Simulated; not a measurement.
# Calculated records

Some values are withheld and marked by numbers in brackets.

```
! title: Fe wire along [100], 13 atoms a period: bands along the axis
! method: DFT PBE, plane waves, PAW; relaxation of a wire's period; PAW set soft_1 (and 1 further level or step)
! program: unnamed code
! settings of one run: cutoff 420 eV, 1×1×29 k-mesh, Fermi-Dirac occupations, smearing width 0.05 eV, collinear spin, PAW set soft 1, starting moments on Fe, summing to 31.2 μB
! cost: 2 runs, 9.6 min in all on 4 threads of Intel Xeon Platinum 8259CL at 2.50GHz (Skylake/Cascade Lake), shared host (the runs of this entry)
! notes: The run is spin-polarised, with a total moment of 35.16 μB a cell (absolute 36.40). Values taken over the cell’s volume include its vacuum. No search over magnetic orders was made; another may lie lower.
! cell length, PBE: 2.755 Å
! absolute moment, PBE: 36.4 μB
! ballistic conductance by band crossings, a lower bound, PBE: [1]
CELL_PARAMETERS angstrom
12.46000 0.00000 0.00000
0.00000 12.46000 0.00000
0.00000 0.00000 2.75459
ATOMIC_POSITIONS crystal
Fe 0.28512 0.28512 0.00000
Fe 0.26755 0.50000 0.00000
Fe 0.28512 0.71488 0.00000
Fe 0.50000 0.26755 0.00000
Fe 0.50000 0.50000 0.00000
Fe 0.50000 0.73245 0.00000
Fe 0.71488 0.28512 0.00000
Fe 0.73245 0.50000 0.00000
Fe 0.71488 0.71488 0.00000
Fe 0.38933 0.38933 0.50000
Fe 0.38933 0.61067 0.50000
Fe 0.61067 0.38933 0.50000
Fe 0.61067 0.61067 0.50000
```

**Question.** What are the withheld values?

[1] ballistic conductance by band crossings, a lower bound, PBE (Fe wire along [100], 13 atoms a period): 7 G₀. Under PBE the cell's length is 2.75 Å, the absolute moment is 36.44 μB a cell, and the bands cross the Fermi level 14 times between Γ and Z, which gives a perfect wire at least 7 G₀ (opposite crossings within one step of the path cancel in such a count).

[Logs are printed without paths, hosts, clocks, repeated set-up lines and the standing remarks that a program may print on its own settings, such as how far it seeks lower states.]

[Hosts, paths, dates, database ids (printed as entryN), source tags and the programs' standing remarks are cut or masked in the printed files.]
